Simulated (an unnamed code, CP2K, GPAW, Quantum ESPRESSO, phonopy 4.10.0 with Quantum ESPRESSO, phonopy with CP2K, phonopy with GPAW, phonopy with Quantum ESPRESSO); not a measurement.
**RbHPbCl2 (P4/mmm): modes at Γ in several programs**

Aim: the zone-centre modes of RbHPbCl2 (P4/mmm) from the forces on displaced atoms, in more than one program.

Main program and level: Quantum ESPRESSO 7.5; DFT PBE, plane waves, GBRV ultrasoft pseudopotentials (first level).

The structure was built from a prototype and need not be the compound's stable phase.

### 1. Set-up

It takes space group P4/mmm (No. 123, tetragonal). Conventional cell: a = 5.555 Å, b = 5.555 Å, c = 5.555 Å, α = 90.00°, β = 90.00°, γ = 90.00°. Rb has 8 Cl at 3.93 Å and 4 H at 3.93 Å nearest. Pb has 4 Cl at 2.78 Å and 2 H at 2.78 Å nearest. Cl has 2 Pb at 2.78 Å and 4 H at 3.93 Å and 4 Rb at 3.93 Å nearest. H has 2 Pb at 2.78 Å nearest. Farther neighbours and most contacts between anions are not listed.

### 2. A probe with smearing

A cheap run with smearing and empty bands tells whether the crystal has a gap, which sets the smearing width and the k meshes later on.

This step: DFT PBE, scalar-relativistic, plane waves, PAW; PAW set soft_1 (unnamed code).

input.yaml reads:

```yaml
crystal:
  lattice:
    - [5.55486667, 0.0, 0.0]
    - [0.0, 5.55486667, 0.0]
    - [0.0, 0.0, 5.55486667]
  atoms:
    - { symbol: Rb, position: [0.0, 0.0, 0.0] }
    - { symbol: Pb, position: [0.5, 0.5, 0.5] }
    - { symbol: Cl, position: [0.5, 0.0, 0.5] }
    - { symbol: Cl, position: [0.0, 0.5, 0.5] }
    - { symbol: H, position: [0.5, 0.5, 0.0] }
kpoints:
  mp_grid: { grid: [4, 4, 4] }
hamiltonian:
  xc: pbe
  pseudopotentials: { kind: paw, paw: { folder: soft_1 } }
scf:
  occupations: { method: gaussian, width: 0.1 }
output:
  forces: true
  stress: true
  eigenvalues: true
```

On the command line:

```
dft run input.yaml --threads 4 --pin off --max-ram 9216MiB --backend cpu --events-out ev --progress --plain --runs-dir out
```

Numbers of over 12 decimals in the logs are rounded to 6 here.

Output:

```text
Engine: dft, aarch64-unknown-linux-gnu
Pseudopotentials: kind: paw
Pseudopotential: Rb, paw, valence charge 9, recommended cutoff 420 eV (normal), soft_1/Rb.paw
Pseudopotential: Pb, paw, valence charge 14, recommended cutoff 420 eV (normal), soft_1/Pb.paw
Pseudopotential: Cl, paw, valence charge 7, recommended cutoff 420 eV (normal), soft_1/Cl.paw
Pseudopotential: H, paw, valence charge 1, recommended cutoff 420 eV (normal), soft_1/H.paw
Functional definition: PBE
  parameter kappa = 0.804
  parameter beta = 0.066725
  exchange = pbe_x(kappa = kappa, mu = beta*pi^2/3)
  correlation = pbe_c(beta = beta)
Crystal: 5 atoms, lattice volume = 171.404 Å³
Basis set: ecut = 420 eV, 3407 PW (Γ), exchange–correlation on 80×80×80 points (8 copies of the dense FFT grid, shifted against one another)
Bands: 24, of which v1, the nominal top of the filled ones, is band 19 counted from 1 (18 counted from 0)
[...]
Σ components = -17355.170659   (vs F -17355.170659, Δ=0.00e0)
--- Forces (eV/Å), atoms counted from 1 ---
  atom   1  Rb    -0.00000000     0.00000000     0.00000000
  atom   2  Pb     0.00000000     0.00000000     0.00000000
  atom   3  Cl    -0.00000000     0.00000000     0.00000000
  atom   4  Cl     0.00000000     0.00000000     0.00000000
  atom   5  H      0.00000000     0.00000000     0.00000000
  max |Σ_I F_I| component: 2.23e-29 eV/Å
--- Stress (GPa, compression-positive) ---
        1.943699       0.000000       0.000000
        0.000000       1.943699       0.000000
        0.000000       0.000000      -4.033440
  P = ⅓ Tr σ = -0.0487 GPa (-0.487 kbar)
--- Band table (eV; the first three rows and the last of 18) ---
  k-point 0: bands = [... 15 lower, 0.0176, 0.0390, 0.0390, 2.5462, 5.2480, 6.1728, 7.8455, 7.9898]
  k-point 1: bands = [... 15 lower, -0.0323, 0.0253, 0.0253, 2.0844, 6.2378, 6.9231, 8.2337, 8.2669]
  k-point 2: bands = [... 15 lower, -0.0806, 0.0118, 0.0118, 1.7640, 7.7490, 7.8336, 8.1860, 8.4394]
  k-point 17: bands = [... 15 lower, -0.0764, 0.4495, 1.0479, 2.0080, 4.9981, 4.9981, 7.2241, 7.3621]
[key lines of the parts left out:]
SCF converged after 8 iterations
Free energy (F): -17355.170659 eV
Fermi energy:    3.642851 eV
```

Elapsed: 2.1 s, on 4 threads of Arm Neoverse V1, shared host; peak memory 0.46 GiB; 6.2 s of CPU time.

Numbers from this step:

```yaml
pressure: -0.04868 GPa
gap_on_the_k_mesh: 0.9845 eV
volume_per_atom: 34.28 Å³
```

A gap of 0.98 eV opens on this mesh, so the crystal is taken as an insulator; the start stands at -0.049 GPa.

### 3. The level's own cell, Quantum ESPRESSO PBE

A level has its own equilibrium cell, which is sought here; levels that aren't relaxed below take the first one's cell. Plane waves with GBRV ultrasoft potentials: the basis doesn't move with the atoms and converges with the cutoff.

This step: DFT PBE, plane waves, GBRV ultrasoft pseudopotentials (Quantum ESPRESSO 7.5).

relax.py reads:

```python
import os
import numpy as np
from ase.io import read, write
from ase.calculators.espresso import Espresso, EspressoProfile
from ase.constraints import FixSymmetry
from ase.optimize import BFGS
from ase.filters import FrechetCellFilter

def calculator(label):
    return Espresso(profile=EspressoProfile(command='mpirun -n 4 pw.x -nk 4', pseudo_dir=os.path.abspath('pseudo')), directory=label,
                    pseudopotentials={'Rb': 'Rb.upf', 'Pb': 'Pb.upf', 'Cl': 'Cl.upf', 'H': 'H.upf'}, kpts=(4, 4, 4),
                    input_data=dict(ecutwfc=54.0, ecutrho=324.0, occupations='smearing', smearing='gaussian', degauss=0.002, conv_thr=1e-10,
                                    mixing_beta=0.7, electron_maxstep=200, tprnfor=True, tstress=True, disk_io='none'))

atoms = read('POSCAR')
atoms.set_constraint(FixSymmetry(atoms, symprec=1e-3))
atoms.calc = calculator('relax')
opt = BFGS(FrechetCellFilter(atoms), trajectory='relax.traj')
if not opt.run(fmax=0.002, steps=80):
    raise RuntimeError('relaxation not converged')
print('cell', atoms.cell.cellpar().round(4), 'volume per atom', round(atoms.get_volume() / len(atoms), 4))
```

POSCAR reads:

```
Rb Pb Cl H 
 1.0000000000000000
     5.5548666700000000    0.0000000000000000    0.0000000000000000
     0.0000000000000000    5.5548666700000000    0.0000000000000000
     0.0000000000000000    0.0000000000000000    5.5548666700000000
 Rb  Pb  Cl  H  
   1   1   2   1
Direct
  0.0000000000000000  0.0000000000000000  0.0000000000000000
  0.5000000000000000  0.5000000000000000  0.5000000000000000
  0.5000000000000000  0.0000000000000000  0.5000000000000000
  0.0000000000000000  0.5000000000000000  0.5000000000000000
  0.5000000000000000  0.5000000000000000  0.0000000000000000
```

On the command line:

```
python relax.py
```

Output:

```text
[banners, grids, parts of the stress and lines that vanish by symmetry left out]
[clock times left out]
Step          Energy          fmax
BFGS:    0    -3882.585159        0.867991
BFGS:    1    -3882.600399        0.865529
BFGS:    2    -3882.814862        0.799951
BFGS:    3    -3882.972788        0.683085
[...]
BFGS:    8    -3883.174461        0.003472
BFGS:    9    -3883.174462        0.000113
cell [ 5.7815  5.7815  4.5957 90.     90.     90.    ] volume per atom 30.7229
```

Step by step:

| step | energy less that of the first step (eV) | volume (Å³) |
| --- | --- | --- |
| 1 | 0.0000 | 171.40 |
| 2 | -0.0152 | 171.37 |
| 3 | -0.2297 | 170.61 |
| 4 | -0.3876 | 169.62 |
| 5 | -0.4867 | 168.36 |
| 6 | -0.5232 | 166.69 |
| 7 | -0.5275 | 166.20 |
| 8 | -0.5886 | 152.44 |
| 9 | -0.5893 | 153.72 |
| 10 | -0.5893 | 153.61 |

| cell as run | before | after | change |
| --- | --- | --- | --- |
| a (Å) | 5.555 | 5.782 | +4.1 % |
| b (Å) | 5.555 | 5.782 | +4.1 % |
| c (Å) | 5.555 | 4.596 | -17.3 % |
| volume (Å³/atom) | 34.28 | 30.72 | -10.4 % |

Final coordinates:

```
CELL_PARAMETERS angstrom
5.78150 0.00000 0.00000
0.00000 5.78150 0.00000
0.00000 0.00000 4.59570
ATOMIC_POSITIONS crystal
Rb 0.00000 0.00000 0.00000
Pb 0.50000 0.50000 0.50000
Cl 0.50000 0.00000 0.50000
Cl 0.00000 0.50000 0.50000
H 0.50000 0.50000 0.00000
```

Numbers from this step:

- volume per atom: 30.72 Å³

The cutoff is raised for this step, since the stress converges more slowly than the forces and a low one would shrink the cell.

### 4. Forces on displaced atoms, Quantum ESPRESSO PBE (own cell)

At the zone centre all cells move alike, so single atoms of the unit cell are moved, by 0.02 Å along the few directions that symmetry leaves unlike.

forces.py reads:

```python
import os
import numpy as np
from ase.io import read, write
from ase.calculators.espresso import Espresso, EspressoProfile
from glob import glob

def calculator(label):
    return Espresso(profile=EspressoProfile(command='mpirun -n 4 pw.x -nk 4', pseudo_dir=os.path.abspath('pseudo')), directory=label,
                    pseudopotentials={'Rb': 'Rb.upf', 'Pb': 'Pb.upf', 'Cl': 'Cl.upf', 'H': 'H.upf'}, kpts=(4, 4, 4),
                    input_data=dict(ecutwfc=40.0, ecutrho=240.0, occupations='smearing', smearing='gaussian', degauss=0.002, conv_thr=1e-10,
                                    mixing_beta=0.7, electron_maxstep=200, tprnfor=True, tstress=False, disk_io='none'))

forces = []
for name in sorted(glob('POSCAR-*')):
    atoms = read(name, format='vasp')
    atoms.calc = calculator(name.replace('POSCAR', 'disp'))
    forces.append(atoms.get_forces())
    print(name, 'energy', round(atoms.get_potential_energy(), 6), 'eV  largest force', round(float(abs(forces[-1]).max()), 5), 'eV/A', flush=True)
np.save('forces.npy', np.array(forces))
```

POSCAR reads:

```
Rb Pb Cl H 
 1.0000000000000000
     5.7815001999999991    0.0000000000000000    0.0000000000000000
     0.0000000000000000    5.7815001999999991    0.0000000000000000
     0.0000000000000000    0.0000000000000000    4.5956953999999994
 Rb  Pb  Cl  H  
   1   1   2   1
Direct
  0.0000000000000000  0.0000000000000000  0.0000000000000000
  0.5000000000000000  0.5000000000000000  0.5000000000000000
  0.5000000000000000  0.0000000000000000  0.5000000000000000
  0.0000000000000000  0.5000000000000000  0.5000000000000000
  0.5000000000000000  0.5000000000000000  0.0000000000000000
```

displace.py reads:

```python
import phonopy
from phonopy.interface.calculator import read_crystal_structure, write_supercells_with_displacements

cell, info = read_crystal_structure('POSCAR', interface_mode='vasp')
ph = phonopy.Phonopy(cell, supercell_matrix=[1, 1, 1], primitive_matrix='P')
ph.generate_displacements(distance=0.02)
write_supercells_with_displacements('vasp', ph.supercell, ph.supercells_with_displacements)
ph.save('phonopy_disp.yaml')
print(len(ph.supercells_with_displacements), 'displaced supercells of', len(ph.supercell), 'atoms')
```

On the command line:

```
python displace.py
python forces.py
```

Output:

```text
POSCAR-001 energy -3883.167487 eV  largest force 0.00562 eV/A
POSCAR-002 energy -3883.167558 eV  largest force 0.05555 eV/A
POSCAR-003 energy -3883.167395 eV  largest force 0.02248 eV/A
POSCAR-004 energy -3883.168013 eV  largest force 0.05555 eV/A
```

The largest force components lie between 0.0056 and 0.056 eV/Å. The forces are taken at 40 Ry, well under the cutoff of the relaxation, so they carry a larger basis error.

### 5. From forces to phonons, Quantum ESPRESSO PBE (own cell)

Forces over shifts give the constants, symmetry fills in the rest, and the drift of the forces is removed so that the acoustic modes vanish at Γ.

phonons.py reads:

```python
import numpy as np
import phonopy

ph = phonopy.load('phonopy_disp.yaml', produce_fc=False, is_nac=False)
f = np.load('forces.npy')
ph.forces = f - f.mean(axis=1, keepdims=True)
ph.produce_force_constants()
ph.symmetrize_force_constants()
ph.run_qpoints([[0, 0, 0]])
print('THz', np.round(ph.qpoints.frequencies[0], 3))
ph.set_irreps([0, 0, 0], degeneracy_tolerance=0.05)
ph.show_irreps()
```

On the command line:

```
python phonons.py
```

Output:

```text
THz [-32.948 -16.505 -16.505  -0.      0.      0.      0.668   0.668   1.089
   1.211   1.397   1.397   1.681   3.797   3.797]

-------------------------------
  Irreducible representations
-------------------------------
q-point: [0. 0. 0.]
Point group: 4/mmm
Point group at q-point: 4/mmm

Original rotation matrices:

     1         2         3         4         5         6
 --------  --------  --------  --------  --------  --------
  1  0  0  -1  0  0   0 -1  0   0  1  0  -1  0  0   1  0  0
  0  1  0   0 -1  0   1  0  0  -1  0  0   0 -1  0   0  1  0
  0  0  1   0  0 -1   0  0  1   0  0 -1   0  0  1   0  0 -1

     7         8         9        10        11        12
 --------  --------  --------  --------  --------  --------
  0  1  0   0 -1  0   1  0  0  -1  0  0   0 -1  0   0  1  0
 -1  0  0   1  0  0   0 -1  0   0  1  0  -1  0  0   1  0  0
  0  0  1   0  0 -1   0  0 -1   0  0  1   0  0 -1   0  0  1

    13        14        15        16
 --------  --------  --------  --------
 -1  0  0   1  0  0   0  1  0   0 -1  0
  0  1  0   0 -1  0   1  0  0  -1  0  0
  0  0 -1   0  0  1   0  0 -1   0  0  1

Transformation matrix:

 1.000  0.000  0.000
 0.000  1.000  0.000
 0.000  0.000  1.000

Rotation matrices after transformation matrix:

     E         i        C4        S4        C2        sgh
 --------  --------  --------  --------  --------  --------
  1  0  0  -1  0  0   0 -1  0   0  1  0  -1  0  0   1  0  0
  0  1  0   0 -1  0   1  0  0  -1  0  0   0 -1  0   0  1  0
  0  0  1   0  0 -1   0  0  1   0  0 -1   0  0  1   0  0 -1

    C4        S4        C2'       sgv      C2''       sgd
 --------  --------  --------  --------  --------  --------
  0  1  0   0 -1  0   1  0  0  -1  0  0   0 -1  0   0  1  0
 -1  0  0   1  0  0   0 -1  0   0  1  0  -1  0  0   1  0  0
  0  0  1   0  0 -1   0  0 -1   0  0  1   0  0 -1   0  0  1

    C2'       sgv      C2''       sgd
 --------  --------  --------  --------
 -1  0  0   1  0  0   0  1  0   0 -1  0
  0  1  0   0 -1  0   1  0  0  -1  0  0
  0  0 -1   0  0  1   0  0 -1   0  0  1

Character table:

  1 ( -32.948): A2u
    ( 1,   0.0) ( 1, 180.0) ( 1,   0.0) ( 1, 180.0) ( 1,   0.0) ( 1, 180.0)
    ( 1,   0.0) ( 1, 180.0) ( 1, 180.0) ( 1,   0.0) ( 1, 180.0) ( 1,   0.0)
    ( 1, 180.0) ( 1,   0.0) ( 1, 180.0) ( 1,   0.0)

  2 ( -16.505): Eu
    ( 2,   0.0) ( 2, 180.0) ( 0,   0.0) ( 0,   0.0) ( 2, 180.0) ( 2,   0.0)
    ( 0,   0.0) ( 0,   0.0) ( 0,   0.0) ( 0,   0.0) ( 0,   0.0) ( 0,   0.0)
    ( 0,   0.0) ( 0,   0.0) ( 0,   0.0) ( 0,   0.0)

  4 (   0.000): Not found. Try adjusting tolerance value in IRREPS.
    ( 3,   0.0) ( 3, 180.0) ( 1,   0.0) ( 1, 180.0) ( 1, 180.0) ( 1,   0.0)
    ( 1,   0.0) ( 1, 180.0) ( 1, 180.0) ( 1,   0.0) ( 1, 180.0) ( 1,   0.0)
    ( 1, 180.0) ( 1,   0.0) ( 1, 180.0) ( 1,   0.0)

  7 (   0.668): Eu
    ( 2,   0.0) ( 2, 180.0) ( 0,   0.0) ( 0,   0.0) ( 2, 180.0) ( 2,   0.0)
    ( 0,   0.0) ( 0,   0.0) ( 0,   0.0) ( 0,   0.0) ( 0,   0.0) ( 0,   0.0)
    ( 0,   0.0) ( 0,   0.0) ( 0,   0.0) ( 0,   0.0)

  9 (   1.089): A2u
    ( 1,   0.0) ( 1, 180.0) ( 1,   0.0) ( 1, 180.0) ( 1,   0.0) ( 1, 180.0)
    ( 1,   0.0) ( 1, 180.0) ( 1, 180.0) ( 1,   0.0) ( 1, 180.0) ( 1,   0.0)
    ( 1, 180.0) ( 1,   0.0) ( 1, 180.0) ( 1,   0.0)

 10 (   1.211): B2u
    ( 1,   0.0) ( 1, 180.0) ( 1, 180.0) ( 1,   0.0) ( 1,   0.0) ( 1, 180.0)
    ( 1, 180.0) ( 1,   0.0) ( 1, 180.0) ( 1,   0.0) ( 1,   0.0) ( 1, 180.0)
    ( 1, 180.0) ( 1,   0.0) ( 1,   0.0) ( 1, 180.0)

 11 (   1.397): Eu
    ( 2,   0.0) ( 2, 180.0) ( 0,   0.0) ( 0,   0.0) ( 2, 180.0) ( 2,   0.0)
    ( 0,   0.0) ( 0,   0.0) ( 0,   0.0) ( 0,   0.0) ( 0,   0.0) ( 0,   0.0)
    ( 0,   0.0) ( 0,   0.0) ( 0,   0.0) ( 0,   0.0)

 13 (   1.681): A2u
    ( 1,   0.0) ( 1, 180.0) ( 1,   0.0) ( 1, 180.0) ( 1,   0.0) ( 1, 180.0)
    ( 1,   0.0) ( 1, 180.0) ( 1, 180.0) ( 1,   0.0) ( 1, 180.0) ( 1,   0.0)
    ( 1, 180.0) ( 1,   0.0) ( 1, 180.0) ( 1,   0.0)

 14 (   3.797): Eu
    ( 2,   0.0) ( 2, 180.0) ( 0,   0.0) ( 0,   0.0) ( 2, 180.0) ( 2,   0.0)
    ( 0,   0.0) ( 0,   0.0) ( 0,   0.0) ( 0,   0.0) ( 0,   0.0) ( 0,   0.0)
    ( 0,   0.0) ( 0,   0.0) ( 0,   0.0) ( 0,   0.0)
```

Worked out from the results:

```yaml
highest_optical_zone_centre_mode_no_lo_to_term: 126.7 cm⁻¹
lowest_optical_zone_centre_mode: -1099 cm⁻¹
```

No LO-TO term; unit eigenvectors of the mass-weighted matrix. The modes at Γ (shares of kinetic energy by element, %) (negative means imaginary):

| mode | frequency (cm⁻¹) | Rb % | Pb % | Cl % | H % |
| --- | --- | --- | --- | --- | --- |
| 1 | -1099.0 | 0 | 0 | 0 | 100 |
| 2 | -550.5 | 0 | 0 | 1 | 99 |
| 3 | -550.5 | 0 | 0 | 1 | 99 |
| 4 | 0.0 | 23 | 57 | 19 | 0 |
| 5 | 0.0 | 23 | 57 | 19 | 0 |
| 6 | 0.0 | 23 | 57 | 19 | 0 |
| 7 | 22.3 | 58 | 4 | 39 | 0 |
| 8 | 22.3 | 58 | 4 | 39 | 0 |
| 9 | 36.3 | 77 | 18 | 5 | 0 |
| 10 | 40.4 | 0 | 0 | 100 | 0 |
| 11 | 46.6 | 19 | 25 | 56 | 0 |
| 12 | 46.6 | 19 | 25 | 56 | 0 |
| 13 | 56.1 | 0 | 24 | 76 | 0 |
| 14 | 126.7 | 0 | 14 | 85 | 1 |
| 15 | 126.7 | 0 | 14 | 85 | 1 |

Displacements in mode 1 (-1099.0 cm⁻¹), the largest set to 1:
```
Rb1 0.00 0.00 0.00
Pb2 0.00 0.00 0.00
Cl3 0.00 0.00 0.00
Cl4 0.00 0.00 0.00
H5  0.00 0.00 1.00
```

Displacements in mode 10 (40.4 cm⁻¹), the largest set to 1:
```
Rb1  0.00  0.00  0.00
Pb2  0.00  0.00  0.00
Cl3  0.00  0.00  1.00
Cl4  0.00  0.00 -1.00
H5   0.00  0.00  0.00
```

The lowest optical mode at Γ is imaginary, 1099i cm⁻¹.

### 6. Relaxing the cell, GPAW PBE

A level has its own equilibrium cell, which is sought here; levels that aren't relaxed below take the first one's cell. Plane waves don't move with the atoms and converge with the cutoff; the PAW setups add fixed atomic parts.

This step: DFT PBE, scalar-relativistic, plane waves, GPAW PAW setups (GPAW 26.7.0).

relax.py reads:

```python
import os
import numpy as np
from ase.io import read, write
from gpaw import GPAW, PW, FermiDirac
from ase.constraints import FixSymmetry
from ase.optimize import BFGS
from ase.filters import FrechetCellFilter

def calculator(label):
    return GPAW(mode=PW(850), xc='PBE', kpts={'size': (4, 4, 6), 'gamma': True}, occupations=FermiDirac(0.01),
                convergence={'forces': 1e-4, 'density': 1e-7}, maxiter=200, txt=label + '.txt')

atoms = read('POSCAR')
atoms.set_constraint(FixSymmetry(atoms, symprec=1e-3))
atoms.calc = calculator('relax')
opt = BFGS(FrechetCellFilter(atoms), trajectory='relax.traj')
if not opt.run(fmax=0.002, steps=80):
    raise RuntimeError('relaxation not converged')
print('cell', atoms.cell.cellpar().round(4), 'volume per atom', round(atoms.get_volume() / len(atoms), 4))
```

POSCAR is that of step 4.

On the command line:

```
mpirun -n 4 gpaw python relax.py
```

Output:

```text
[clock times left out]
Step          Energy          fmax
BFGS:    0      -16.465745        0.088713
BFGS:    1      -16.465856        0.086653
BFGS:    2      -16.468038        0.004858
BFGS:    3      -16.468046        0.004742
BFGS:    4      -16.468049        0.004516
BFGS:    5      -16.468065        0.002035
BFGS:    6      -16.468069        0.001149
cell [ 5.7887  5.7887  4.5474 90.     90.     90.    ] volume per atom 30.4757
cell [ 5.7887  5.7887  4.5474 90.     90.     90.    ] volume per atom 30.4757
cell [ 5.7887  5.7887  4.5474 90.     90.     90.    ] volume per atom 30.4757
cell [ 5.7887  5.7887  4.5474 90.     90.     90.    ] volume per atom 30.4757
```

Step by step:

| step | energy less that of the first step (eV) | volume (Å³) |
| --- | --- | --- |
| 1 | 0.0000 | 153.61 |
| 2 | -0.0001 | 153.58 |
| 3 | -0.0023 | 152.22 |
| 4 | -0.0023 | 152.26 |
| 5 | -0.0023 | 152.27 |
| 6 | -0.0023 | 152.35 |
| 7 | -0.0023 | 152.38 |

| conventional cell, symmetrised | before | after | change |
| --- | --- | --- | --- |
| a (Å) | 5.782 | 5.789 | +0.1 % |
| b (Å) | 5.782 | 5.789 | +0.1 % |
| c (Å) | 4.596 | 4.547 | -1.1 % |
| volume (Å³/atom) | 30.72 | 30.48 | -0.8 % |

Final coordinates:

```
Rb Pb Cl H
1.0
     5.78867    0.00000    0.00000
     0.00000    5.78867    0.00000
     0.00000    0.00000    4.54743
Rb Pb Cl H
1 1 2 1
Direct
  0.00000 0.00000 0.00000
  0.50000 0.50000 0.50000
  0.50000 0.00000 0.50000
  0.00000 0.50000 0.50000
  0.50000 0.50000 0.00000
```

Numbers from this step:

* volume per atom: 30.48 Å³

Its volume is 0.8 % below that of the first level. The cutoff is raised for this step, since the stress converges more slowly than the forces and a low one would shrink the cell.

(Part 1 of 2 ends here.)

[Host names and launcher messages were left out of these logs when they were recorded.]

[Logs are printed without paths, hosts, clocks, repeated set-up lines and the standing remarks that a program may print on its own settings, such as how far it seeks lower states.]

[Hosts, paths, dates, database ids (printed as entryN), source tags and the programs' standing remarks are cut or masked in the printed files.]
